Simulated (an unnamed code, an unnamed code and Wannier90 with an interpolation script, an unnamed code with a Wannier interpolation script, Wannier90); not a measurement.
Planning a run of the unnamed code on SnS2 (1T monolayer). The input:

```yaml
crystal:
  lattice:
    - [3.6675199999, 0.0, 0.0]
    - [-1.8337599999, 3.1761654888, 0.0]
    - [0.0, 0.0, 29.1]
  atoms:
    - { symbol: Sn, position: [0.0, 0.0, 0.5] }
    - { symbol: S, position: [0.3333333333, 0.6666666667, 0.5511943841] }
    - { symbol: S, position: [0.6666666667, 0.3333333333, 0.4488056159] }
  periodic: [true, true, false]
kpoints:
  mp_grid: { grid: [12, 12, 1] }
hamiltonian:
  xc: pbe
scf:
  occupations: { method: fixed }
  n_extra_bands: 166
output:
  wannier:
    kmesh: [24, 24, 1]
    projections: [{ species: S, l: p, shell: 3 }, { species: Sn, l: p, shell: 5 }]
    minimise: false
    seedname: w
    disentanglement: { window: [-11.2, 6.44], frozen_window: [-11.2, -1.31] }
```

```sh
dft run input.yaml --threads 16 --pin off --max-ram 29491MiB --backend cpu --events-out ev --progress --plain --runs-dir out
```

**Question.** Estimate wall time and host memory on 16 threads of Arm Neoverse V2, shared host.

It took 73 s; on shared hardware allow 37 s to 2.4 min. Peak host memory was 12 GiB.

[Paths, hosts, dates, memory and timing lines, banners, echoed tables and standing remarks are left out of the program output.]

[Logs are printed without paths, hosts, clocks, repeated set-up lines and the standing remarks that a program may print on its own settings, such as how far it seeks lower states.]

[Runs of the session that timed out or met a known fault of the program may be left out.]

[Hosts, paths, dates, database ids (printed as entryN), source tags and the programs' standing remarks are cut or masked in the printed files.]
